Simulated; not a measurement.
# Changing one interface of TaC/MoSe2/TaC, part 5 of 7

The clean TaC/MoSe2/TaC junction against two with a changed interface. Both electrodes are TaC rock salt(111); the barrier is MoSe2 3R layers (two layers in the relaxed core). In the first transport cell, after relaxation, the nearest pair of electrode and barrier is Ta–Se at 2.59 Å, along the normal, at the lower face and Ta–Se at 2.60 Å, along the normal, at the upper one. Added layers are forced onto the same net, whatever their own spacing. All share a net of side 3.3 Å, which strains the lower electrode by +4.2 % and the barrier by +0.0 %, against typed lattice constants near PBE's. The first steps treat the bulk electrodes alone.

PBE+D3(BJ) DFT, plane waves, PAW files (the session's first sound run).

So far, transmission at the Fermi level (a spin, zone mean): step 4 (T(E) of the junction, inserted clean, atomic planes in the barrier 6) 0.0661; step 5 (conductance on a fine mesh, inserted clean, atomic planes in the barrier 6) 0.0477.

## 7. T(E) of the junction, inserted 1 monolayer of Zn at the left face, gap between the electrodes 16.81 Å

This step: PBE DFT, plane waves, PAW files; ballistic transmission by layer matching between semi-infinite leads.

System of this step: TaC/1 monolayer of Zn/MoSe2/TaC. The cell holds 37 atoms: 16 Ta, 14 C, 1 Zn, 4 Se and 2 Mo. Its edges and angles: a = 3.300 Å, b = 3.300 Å, c = 64.946 Å, α = 90.0°, β = 90.0°, γ = 120.0°. Regions: left electrode, 15 atoms (8 Ta and 7 C); barrier, 7 atoms (1 Zn, 4 Se and 2 Mo); right electrode, 15 atoms (8 Ta and 7 C). Vacuum lies along c.

A wide window again for the changed junction, to set beside the clean one.

input.yaml

```yaml
crystal:
  lattice:
    - [3.3, 0.0, 0.0]
    - [-1.65, 2.8578838325, 0.0]
    - [0.0, 0.0, 64.9460802207]
  atoms:
    - { symbol: Ta, position: [0.33333333, 0.66666667, 0.1077817164] }
    - { symbol: C, position: [0.66666667, 0.33333333, 0.1268519966] }
    - { symbol: Ta, position: [0.0, 0.0, 0.1459222768] }
    - { symbol: C, position: [0.33333333, 0.66666667, 0.164992557] }
    - { symbol: Ta, position: [0.66666667, 0.33333333, 0.1840628373] }
    - { symbol: C, position: [0.0, 0.0, 0.2031331175] }
    - { symbol: Ta, position: [0.33333333, 0.66666667, 0.2222033977] }
    - { symbol: C, position: [0.66666667, 0.33333333, 0.2412736779] }
    - { symbol: Ta, position: [0.0, 0.0, 0.2603439581] }
    - { symbol: C, position: [0.33333333, 0.66666667, 0.2794142383] }
    - { symbol: Ta, position: [0.66666667, 0.33333333, 0.2984845185] }
    - { symbol: C, position: [0.0, 0.0, 0.3175547988] }
    - { symbol: Ta, position: [0.33333333, 0.66666667, 0.336625079] }
    - { symbol: C, position: [0.66666667, 0.33333333, 0.3556953592] }
    - { symbol: Ta, position: [0.0, 0.0, 0.3707506906] }
    - { symbol: Zn, position: [0.33333333, 0.66666667, 0.4020942797] }
    - { symbol: Se, position: [0.33333333, 0.66666667, 0.4407860807] }
    - { symbol: Mo, position: [0.0, 0.0, 0.4664328502] }
    - { symbol: Se, position: [0.33333333, 0.66666667, 0.4921611227] }
    - { symbol: Se, position: [0.0, 0.0, 0.537817471] }
    - { symbol: Mo, position: [0.66666667, 0.33333333, 0.5633713371] }
    - { symbol: Se, position: [0.0, 0.0, 0.5895475374] }
    - { symbol: Ta, position: [0.0, 0.0, 0.629581905] }
    - { symbol: C, position: [0.33333333, 0.66666667, 0.6443046408] }
    - { symbol: Ta, position: [0.66666667, 0.33333333, 0.663374921] }
    - { symbol: C, position: [0.0, 0.0, 0.6824452012] }
    - { symbol: Ta, position: [0.33333333, 0.66666667, 0.7015154815] }
    - { symbol: C, position: [0.66666667, 0.33333333, 0.7205857617] }
    - { symbol: Ta, position: [0.0, 0.0, 0.7396560419] }
    - { symbol: C, position: [0.33333333, 0.66666667, 0.7587263221] }
    - { symbol: Ta, position: [0.66666667, 0.33333333, 0.7777966023] }
    - { symbol: C, position: [0.0, 0.0, 0.7968668825] }
    - { symbol: Ta, position: [0.33333333, 0.66666667, 0.8159371627] }
    - { symbol: C, position: [0.66666667, 0.33333333, 0.835007443] }
    - { symbol: Ta, position: [0.0, 0.0, 0.8540777232] }
    - { symbol: C, position: [0.33333333, 0.66666667, 0.8731480034] }
    - { symbol: Ta, position: [0.66666667, 0.33333333, 0.8922182836] }
kpoints:
  mp_grid: { grid: [12, 12, 1] }
scf:
  occupations: { method: fermi_dirac, width: 0.1 }
  max_iter: 150
hamiltonian:
  xc: pbe
output:
  transmission:
    kmesh: [12, 12]
    e_range: [-2.5, 2.5]
    de: 0.1
    leads: [[6, 8], [29, 31]]
  dos: { projected: true, e_range: [-6, 5], de: 0.05 }
  write_potential: true
  write_density: true
  volumetric_format: npy
  elf: true
```

Run with:

```
dft run input.yaml --threads 4 --pin off --max-ram 10240MiB --backend cpu --events-out ev --progress --plain --runs-dir out
```

Numbers of over 12 decimals in the logs are rounded to 6 here.

What it wrote:

```text
[...]
Crystal: 37 atoms, lattice volume = 612.508 Å³
Basis set: ecut = 420 eV, 12205 PW (Γ)
Bands: 221, of which v1, the nominal top of the filled ones, is band 184 counted from 1 (183 counted from 0)
Symmetry: 6 space group operations
[...]
k-points: 19 of 144 (time reversal used)
[...]
SCF iter   1: F=—  HF=-197552.378119 eV  |F-HF|=—  |Δ(HF+E_count)|=         —  Δρ=9.92e-3  dr2=3.93e1  ethr=1.77e-3  ⟨swp⟩=8.5  Hψ=19437  notcnv=0
[...]
SCF iter  14: F=-197551.828644 eV  HF=-197551.828644 eV  |F-HF|=6.52e-9  |Δ(HF+E_count)|=   2.53e-9  Δρ=4.54e-7  dr2=8.79e-9  ethr=2.72e-11  ⟨swp⟩=11.7  Hψ=11739  notcnv=0
SCF 1 converged in 14 iterations: F = -197551.828644 eV  dr2 = 8.79e-9
[...]
transmission: 125 of 1235 steps passed
transmission: 247 of 1235 steps passed
[...]
transmission: 1235 of 1235 steps passed
[...]
SCF converged after 14 iterations
Free energy (F): -197551.828644 eV
[...]
Internal energy: -197551.365129 eV  (E = F + TS)
E sigma→0 (E₀):  -197551.596887 eV
Entropy (-TS):   -0.463515 eV (-12.527 meV/atom)
Fermi energy:    13.221756 eV
[...]
--- Band table (eV; the first three rows and the last of 19) ---
  k-point 0: bands = [... 180 lower, 12.5839, 12.5839, 12.5964, 12.5964, 12.6094, 12.6180, 12.8712, 12.8786, ... 33 higher]
  k-point 1: bands = [... 180 lower, 12.4247, 12.4296, 12.7122, 12.7427, 12.9364, 12.9474, 13.0371, 13.0707, ... 33 higher]
  k-point 2: bands = [... 180 lower, 12.4713, 12.5225, 12.7833, 12.7863, 12.8356, 12.9690, 13.3379, 13.3383, ... 33 higher]
  k-point 18: bands = [... 180 lower, 13.3877, 13.4199, 13.4394, 13.5549, 13.5572, 13.5923, 13.6432, 13.7050, ... 33 higher]
--- Transmission ---
  basis      : 85 plane waves across, 65 finite elements along
  points     : 19, standing for a mesh of 12 x 12
[...]
channels       : 1.416667e0 a spin
[...]
slowest decay  : 0.1402 /Å at (0.3333, 0.3333)
[...]
channels       : 1.416667e0 a spin
[...]
slowest decay  : 0.1394 /Å at (0.3333, 0.3333)
  junction   : crystal 0 to crystal 1, 16.82 to 47.95 Å
    transmission   : 7.319278e-2 a spin
[...]
```

It took 5.1 min on 4 threads of Arm Neoverse V1, shared host; peak memory 4.6 GiB.

Numbers from this step:

| Property | Result |
| --- | --- |
| free energy | -197551.8286 eV |
| Fermi energy | 13.22 eV |
| transmission at the Fermi level (a spin, zone mean) | 0.07319 |
| channels of the lower lead | 1.417 |
| channels of the upper lead | 1.417 |
| potential step in the lower lead | 74 meV |
| potential step in the upper lead | 83.4 meV |

One spin. Transmission, zone mean against energy, zero at the Fermi level:

| energy (eV) | transmission, zone mean |
| --- | --- |
| -2.50 | 0.0376 |
| -2.30 | 0.00260 |
| -2.20 | 0.00553 |
| -2.00 | 9.9e-4 |
| -1.80 | 0.0344 |
| -1.60 | 3.0e-4 |
| -1.50 | 5.8e-5 |
| -1.30 | 1.1e-4 |
| -1.10 | 6.9e-4 |
| -0.90 | 0.00950 |
| -0.80 | 0.0106 |
| -0.60 | 0.00515 |
| -0.40 | 0.00445 |
| -0.30 | 0.0149 |
| -0.10 | 0.0478 |
| 0.00 | 0.0732 |
| 0.10 | 0.101 |
| 0.30 | 0.147 |
| 0.40 | 0.204 |
| 0.60 | 0.195 |
| 0.80 | 0.177 |
| 0.90 | 0.199 |
| 1.10 | 0.204 |
| 1.30 | 0.115 |
| 1.50 | 0.144 |
| 1.60 | 0.133 |
| 1.70 | 0.248 |
| 1.80 | 0.147 |
| 2.00 | 0.136 |
| 2.20 | 0.185 |
| 2.30 | 0.150 |
| 2.40 | 0.273 |
| 2.50 | 0.188 |

One spin. Table of open channels, zone mean by energy, zero at the Fermi level:

| energy (eV) | lower lead | upper lead |
| --- | --- | --- |
| -2.50 | 0.792 | 0.792 |
| -2.30 | 0.583 | 0.583 |
| -2.00 | 0.312 | 0.312 |
| -1.80 | 0.438 | 0.438 |
| -1.50 | 0.590 | 0.632 |
| -1.30 | 0.944 | 0.944 |
| -1.10 | 1.01 | 1.01 |
| -0.80 | 1.22 | 1.22 |
| -0.60 | 1.26 | 1.26 |
| -0.40 | 1.33 | 1.33 |
| -0.10 | 1.37 | 1.37 |
| 0.00 | 1.42 | 1.42 |
| 0.10 | 1.38 | 1.38 |
| 0.40 | 1.54 | 1.54 |
| 0.60 | 1.54 | 1.62 |
| 0.80 | 1.76 | 1.76 |
| 1.10 | 2.01 | 2.01 |
| 1.30 | 1.81 | 1.81 |
| 1.50 | 1.81 | 1.81 |
| 1.80 | 2.22 | 2.22 |
| 2.00 | 2.58 | 2.58 |
| 2.30 | 2.47 | 2.47 |
| 2.50 | 2.53 | 2.53 |

Transmission over k1 and k2. At 0.0000 eV from the Fermi level; zeros and values more than six decades under the largest are shown at that floor.

log10 of the mean of each cell; the least values stand at a floor. Values, 12 rows by 12 columns:
```
-5.1 -5.1 -3.9 -0.4 -0.4 -3.9 -5.1 -5.1 -3.8 -3.6 -3.6 -3.8
-3.6 -3.9 -4.0 -0.7 -0.4 -0.7 -4.0 -3.9 -3.6 -3.6 -6.4 -3.6
-1.4 -0.4 -0.7 -2.9 -2.0 -2.0 -2.9 -0.7 -0.4 -1.4 -3.6 -3.6
-3.6 -0.4 -0.4 -2.0 -2.7 -2.8 -2.7 -2.0 -0.4 -0.4 -3.6 -3.8
-5.1 -3.9 -0.7 -2.0 -2.8 -4.1 -4.1 -2.8 -2.0 -0.7 -3.9 -5.1
-5.9 -5.1 -4.0 -2.9 -2.7 -4.1 -6.4 -4.1 -2.7 -2.9 -4.0 -5.1
-5.1 -5.1 -3.9 -0.7 -2.0 -2.8 -4.1 -4.1 -2.8 -2.0 -0.7 -3.9
-3.6 -3.8 -3.6 -0.4 -0.4 -2.0 -2.7 -2.8 -2.7 -2.0 -0.4 -0.4
-1.4 -3.6 -3.6 -1.4 -0.4 -0.7 -2.9 -2.0 -2.0 -2.9 -0.7 -0.4
-3.6 -3.6 -6.4 -3.6 -3.6 -3.9 -4.0 -0.7 -0.4 -0.7 -4.0 -3.9
-5.1 -3.8 -3.6 -3.6 -3.8 -5.1 -5.1 -3.9 -0.4 -0.4 -3.9 -5.1
-5.9 -5.1 -3.6 -1.4 -3.6 -5.1 -5.9 -5.1 -3.6 -1.4 -3.6 -5.1
```
Columns: k1 (b1) from -0.5 to 0.417; rows upwards: k2 (b2) from -0.5 to 0.417.

Open channels of the lower lead over k1 and k2. At 0.0000 eV from the Fermi level.

Ten even steps from '0' (0.00) to '9' (3.00):
```
333663333333
333666333303
666633666633
366363636633
336339933633
333669996633
333633993363
333663636366
633666633666
330333366633
333333336633
333633333633
```
Columns: k1 (b1) from -0.5 to 0.417; rows upwards: k2 (b2) from -0.5 to 0.417.

Projected DOS an atom over height of the atomic layer and energy from the Fermi level. Layers: Ta C Ta C Ta C Ta C Ta C Ta C Ta C Ta Zn Se Mo Se Se Mo Se Ta C Ta C Ta C Ta C Ta C Ta C Ta C Ta; projections on atoms miss part of the total, and the computed bands can run out at the top of the range; a column is the mean of 3 neighbouring layers, the last of those left over.

Values in states/eV, 22 rows by 13 columns, each cell a mean:
```
0.94 0.44 0.76 0.47 0.63 0.50 1.12 0.47 0.70 0.49 0.73 0.47 1.63
0.88 0.47 0.64 0.48 0.56 0.64 1.16 0.54 0.63 0.42 0.72 0.41 1.68
0.66 0.45 0.51 0.42 0.53 1.41 1.13 0.47 0.55 0.32 0.61 0.31 1.21
0.55 0.37 0.44 0.43 0.50 1.11 0.73 0.38 0.45 0.31 0.52 0.25 0.98
0.44 0.31 0.39 0.30 0.37 0.43 0.28 0.29 0.36 0.27 0.41 0.21 0.84
0.62 0.29 0.43 0.29 0.44 0.14 0.14 0.30 0.36 0.33 0.39 0.21 1.44
0.77 0.21 0.39 0.19 0.44 0.06 0.19 0.57 0.30 0.27 0.33 0.24 1.81
0.81 0.22 0.29 0.27 0.63 0.11 0.18 0.44 0.36 0.24 0.25 0.30 1.77
0.54 0.16 0.14 0.11 0.34 0.10 0.21 0.22 0.21 0.14 0.18 0.22 1.11
0.42 0.33 0.28 0.28 0.36 0.28 0.73 0.40 0.38 0.32 0.31 0.26 0.65
0.09 0.09 0.12 0.16 0.35 0.78 0.91 0.22 0.20 0.12 0.12 0.09 0.16
0.14 0.19 0.19 0.19 0.18 0.53 0.50 0.16 0.16 0.19 0.17 0.14 0.16
0.14 0.20 0.20 0.19 0.38 0.65 1.10 0.33 0.15 0.20 0.19 0.17 0.15
0.30 0.34 0.27 0.36 0.46 0.75 1.00 0.43 0.34 0.32 0.30 0.35 0.36
0.47 0.42 0.36 0.37 0.32 0.59 1.04 0.55 0.38 0.35 0.38 0.44 0.53
0.88 0.59 0.57 0.60 0.64 0.83 0.87 0.68 0.68 0.56 0.53 0.80 0.84
0.83 0.90 0.93 0.98 1.13 0.73 1.07 0.98 1.06 0.87 0.93 0.93 0.53
1.14 1.02 1.23 1.09 0.79 0.55 0.60 0.68 0.98 1.15 1.15 1.25 0.68
0.70 1.57 1.43 1.51 1.01 0.46 0.64 0.98 1.28 1.60 1.47 1.14 0.29
0.68 0.79 0.67 0.69 0.70 0.49 0.72 0.87 0.65 0.68 0.73 0.81 0.36
0.47 0.39 0.40 0.48 0.57 0.93 0.67 0.59 0.44 0.45 0.36 0.50 0.28
0.36 0.40 0.34 0.37 0.34 0.36 0.64 0.61 0.40 0.39 0.38 0.48 0.24
```
Columns: height of the atomic layer (Å) from 8.24 to 58.0 (not evenly spaced); rows upwards: energy from the Fermi level (eV) from -6 to 1.85.

ELF in the ca plane at fractional y = 0.000, with atoms of Ta and C and Mo and Se within 0.2 Å of it. It is the smooth field of the valence electrons, not physical close to the nuclei.

Values, 5 rows by 16 columns, each cell a mean:
```
0.49 0.60 0.49 0.23 0.51 0.50 0.36 0.25 0.09 0.27 0.51 0.57 0.28 0.11 0.61 0.60
0.20 0.51 0.21 0.34 0.34 0.24 0.29 0.19 0.36 0.63 0.33 0.30 0.60 0.43 0.26 0.61
0.20 0.25 0.21 0.37 0.50 0.31 0.27 0.18 0.48 0.71 0.42 0.37 0.68 0.60 0.08 0.25
0.26 0.64 0.27 0.31 0.36 0.30 0.32 0.20 0.27 0.53 0.34 0.36 0.51 0.32 0.38 0.72
0.55 0.45 0.55 0.21 0.49 0.50 0.37 0.27 0.06 0.20 0.55 0.58 0.22 0.07 0.66 0.48
```
Columns run along c (16.0 Å, from fractional 0.30 to 0.54 of the cell), rows up along a (3.3 Å). Atoms in or near the plane, at fractional coordinates: C at (0.32, 0.00), Ta at (0.37, 0.00), Mo at (0.47, 0.00), Se at (0.54, 0.00).

Valence density in the ca plane at fractional y = 0.000, with atoms of Ta and C and Mo and Se within 0.2 Å of it. It is the smooth field of the valence electrons, not physical close to the nuclei.

Ten steps, logarithmic in the rise over the least value, from '0' (0 e/Å³) to '9' (34 e/Å³), each cell a mean:
```
00000013787310012687421255542100123332100013
10000002343211012344211134431100112221100012
11100000111111111111100012211111111111111111
11100000000111211000000000111111111111111111
11100000000012210000000000111112211011221111
11100000111111111111000001111111111111111111
11000001232111111232110123321111112221100111
00000012575211012466311245542100123332100013
00000013898310012798521355552000123332100013
```
Columns run along c (16.0 Å, from fractional 0.49 to 0.73 of the cell), rows up along a (3.3 Å). Atoms in or near the plane, at fractional coordinates: Se at (0.54, 0.00), Se at (0.59, 0.00), Ta at (0.63, 0.00), C at (0.68, 0.00).

Electrostatic potential energy in the ca plane at fractional y = 0.000, with atoms of Ta and C and Mo and Se within 0.2 Å of it. With pseudopotentials it is smooth inside the atoms' cores, unlike the true potential.

Ten even steps from '0' (-50 eV) to '9' (16 eV), each cell a mean:
```
89998510037999999999985000279999998678768999
99998743468999999999997422589999999766678999
88889877789999999999898877899899999988888888
77788999999988999998789999998789999999998778
76788999999988899987789999998789999999998778
87889988899999999998889888898889999999998888
88899865578999999999998645789999999876789889
99998621157999999999986200379999999767668999
89998500037999999999984000179999998678768999
```
Columns run along c (16.0 Å, from fractional 0.33 to 0.58 of the cell; values clipped at the 3rd and 97th percentile), rows up along a (3.3 Å). Atoms in or near the plane, at fractional coordinates: Ta at (0.37, 0.00), Mo at (0.47, 0.00), Se at (0.54, 0.00).

At the Fermi level the transmission is 0.073, as a zone mean for one spin on this coarse mesh. In the worse lead the potential repeats within 83 meV, which the program flags as too much for a lead, so G carries that doubt.

## 8. Conductance on a fine mesh, inserted 1 monolayer of Zn at the left face, gap between the electrodes 16.81 Å

The conductance of the changed junction, on the mesh and energies of the first conductance run.

input.yaml: that of step 7 with these lines changed.

```diff
@@ -52,10 +52,5 @@
   transmission:
-    kmesh: [12, 12]
-    e_range: [-2.5, 2.5]
-    de: 0.1
+    kmesh: [30, 30]
+    e_range: [-0.26, 0.27]
+    de: 0.0375
     leads: [[6, 8], [29, 31]]
-  dos: { projected: true, e_range: [-6, 5], de: 0.05 }
-  write_potential: true
-  write_density: true
-  volumetric_format: npy
-  elf: true
```

What it wrote:

```text
[...]
Crystal: 37 atoms, lattice volume = 612.508 Å³
Basis set: ecut = 420 eV, 12205 PW (Γ)
Bands: 221, of which v1, the nominal top of the filled ones, is band 184 counted from 1 (183 counted from 0)
Symmetry: 6 space group operations
[...]
k-points: 19 of 144 (time reversal used)
[...]
SCF iter   1: F=—  HF=-197552.378119 eV  |F-HF|=—  |Δ(HF+E_count)|=         —  Δρ=9.92e-3  dr2=3.93e1  ethr=1.77e-3  ⟨swp⟩=8.5  Hψ=19437  notcnv=0
[...]
SCF iter  14: F=-197551.828644 eV  HF=-197551.828644 eV  |F-HF|=6.52e-9  |Δ(HF+E_count)|=   2.53e-9  Δρ=4.54e-7  dr2=8.79e-9  ethr=2.72e-11  ⟨swp⟩=11.7  Hψ=11739  notcnv=0
SCF 1 converged in 14 iterations: F = -197551.828644 eV  dr2 = 8.79e-9
[...]
transmission: 521 of 5187 steps passed
transmission: 1038 of 5187 steps passed
[...]
transmission: 5187 of 5187 steps passed
SCF converged after 14 iterations
Free energy (F): -197551.828644 eV
[...]
Internal energy: -197551.365129 eV  (E = F + TS)
E sigma→0 (E₀):  -197551.596887 eV
Entropy (-TS):   -0.463515 eV (-12.527 meV/atom)
Fermi energy:    13.221756 eV
[...]
--- Band table (eV; the first three rows and the last of 19) ---
  k-point 0: bands = [... 180 lower, 12.5839, 12.5839, 12.5964, 12.5964, 12.6094, 12.6180, 12.8712, 12.8786, ... 33 higher]
  k-point 1: bands = [... 180 lower, 12.4247, 12.4296, 12.7122, 12.7427, 12.9364, 12.9474, 13.0371, 13.0707, ... 33 higher]
  k-point 2: bands = [... 180 lower, 12.4713, 12.5225, 12.7833, 12.7863, 12.8356, 12.9690, 13.3379, 13.3383, ... 33 higher]
  k-point 18: bands = [... 180 lower, 13.3877, 13.4199, 13.4394, 13.5549, 13.5572, 13.5923, 13.6432, 13.7050, ... 33 higher]
--- Transmission ---
  basis      : 85 plane waves across, 57 finite elements along
  points     : 91, standing for a mesh of 30 x 30
[...]
filled         : 28.5 meV under the level at which it is neutral
    channels       : 1.380000e0 a spin
[...]
slowest decay  : 0.1390 /Å at (0.3333, 0.3333)
[...]
filled         : 26.8 meV under the level at which it is neutral
    channels       : 1.380000e0 a spin
[...]
slowest decay  : 0.1383 /Å at (0.3333, 0.3333)
  junction   : crystal 0 to crystal 1, 16.82 to 47.95 Å
    transmission   : 6.979583e-2 a spin
[...]
resistance     : 1.6530e-2 Ω µm² beyond half of each lead's own
```

Wall time 6.3 min (4 threads); peak memory 3.9 GiB; 24 min of CPU time.

Numbers from this step:

```yaml
transmission_at_the_fermi_level_a_spin_zone_mean: 0.06980
channels_of_the_lower_lead: 1.38
channels_of_the_upper_lead: 1.38
junction_conductance: 5.74e13 S/m²
error_estimates_by_source_in_the_log_s_order: 0.1, 0, 11.9, 99.8, 6 %
resistance_area_product_beyond_the_leads: 0.01653 Ω um²
```

One spin. Table of transmission, zone mean by energy, zero at the Fermi level:

| energy (eV) | transmission, zone mean |
| --- | --- |
| -0.260 | 0.0178 |
| -0.223 | 0.0240 |
| -0.185 | 0.0330 |
| -0.147 | 0.0489 |
| -0.110 | 0.0576 |
| -0.072 | 0.0601 |
| -0.035 | 0.0651 |
| 0.003 | 0.0698 |
| 0.040 | 0.0743 |
| 0.077 | 0.0824 |
| 0.115 | 0.0909 |
| 0.152 | 0.100 |
| 0.190 | 0.111 |
| 0.228 | 0.125 |
| 0.265 | 0.144 |

One spin. The open channels, zone mean, lower lead = upper lead by energy, zero at the Fermi level:

| energy (eV) | open channels, zone mean, lower lead = upper lead |
| --- | --- |
| -0.260 | 1.27 |
| -0.223 | 1.31 |
| -0.185 | 1.29 |
| -0.147 | 1.35 |
| -0.110 | 1.35 |
| -0.072 | 1.34 |
| -0.035 | 1.37 |
| 0.003 | 1.38 |
| 0.040 | 1.39 |
| 0.077 | 1.41 |
| 0.115 | 1.42 |
| 0.152 | 1.45 |
| 0.190 | 1.46 |
| 0.228 | 1.47 |
| 0.265 | 1.49 |

Transmission over k1 and k2. At 0.0025 eV from the Fermi level; zeros and values more than six decades under the largest are shown at that floor.

log10 of the mean of each cell. Values, 12 rows by 16 columns:
```
-5.3 -5.1 -4.2 -1.3 -0.5 -0.6 -1.8 -4.6 -5.3 -5.1 -4.2 -3.2 -2.5 -3.0 -3.5 -4.5
-4.1 -4.2 -4.1 -1.6 -0.4 -0.2 -0.5 -3.2 -4.3 -4.2 -4.0 -3.3 -3.1 -3.5 -3.1 -3.7
-1.3 -0.7 -0.8 -1.4 -1.3 -1.4 -1.2 -1.4 -2.8 -1.2 -0.7 -0.9 -1.7 -3.1 -3.0 -2.5
-1.4 -0.3 -0.2 -0.8 -2.2 -2.3 -2.3 -2.3 -2.5 -1.1 -0.4 -0.2 -0.7 -2.9 -3.3 -3.3
-4.4 -1.5 -0.6 -0.8 -1.9 -2.5 -3.3 -3.7 -3.1 -2.4 -1.7 -0.6 -0.7 -3.3 -4.7 -4.7
-5.5 -4.6 -3.5 -1.7 -2.4 -2.5 -3.4 -4.6 -4.8 -3.5 -2.4 -1.9 -1.9 -3.8 -4.7 -5.5
-5.4 -5.1 -4.3 -2.2 -1.0 -1.7 -2.5 -3.5 -4.3 -4.2 -3.0 -2.3 -1.6 -1.1 -2.1 -4.6
-4.1 -4.1 -4.0 -1.3 -0.3 -0.6 -1.7 -2.2 -2.9 -3.0 -2.8 -2.2 -1.5 -0.5 -0.4 -1.4
-1.9 -3.1 -3.1 -1.8 -0.6 -0.3 -0.5 -1.4 -2.5 -2.1 -1.9 -2.5 -1.5 -0.5 -0.2 -0.5
-2.2 -3.0 -3.4 -2.9 -2.0 -1.4 -1.5 -3.3 -2.8 -0.9 -0.7 -0.6 -1.2 -2.5 -1.5 -1.5
-4.4 -3.3 -3.1 -3.1 -3.0 -3.6 -4.7 -4.7 -4.5 -1.8 -0.4 -0.2 -0.6 -3.4 -4.6 -4.8
-5.5 -4.6 -3.8 -2.2 -1.9 -3.1 -4.7 -5.5 -5.5 -4.6 -1.8 -0.9 -1.0 -2.9 -4.8 -5.5
```
Columns: k1 (b1) from -0.5 to 0.467; rows upwards: k2 (b2) from -0.5 to 0.467.

G = 5.7e13 S/m² (1/G = 0.0174 Ω µm²), 1.5 times the clean junction, a change inside the error estimates. The largest error estimate is 100 %, from the leads' potential steps. In the worse lead the potential repeats within 83 meV, which the program flags as too much for a lead, so G carries that doubt.

(Part 5 of 7 ends here.)

[Logs are printed without paths, hosts, clocks, repeated set-up lines and the standing remarks that a program may print on its own settings, such as how far it seeks lower states.]

[Hosts, paths, dates, database ids (printed as entryN), source tags and the programs' standing remarks are cut or masked in the printed files.]
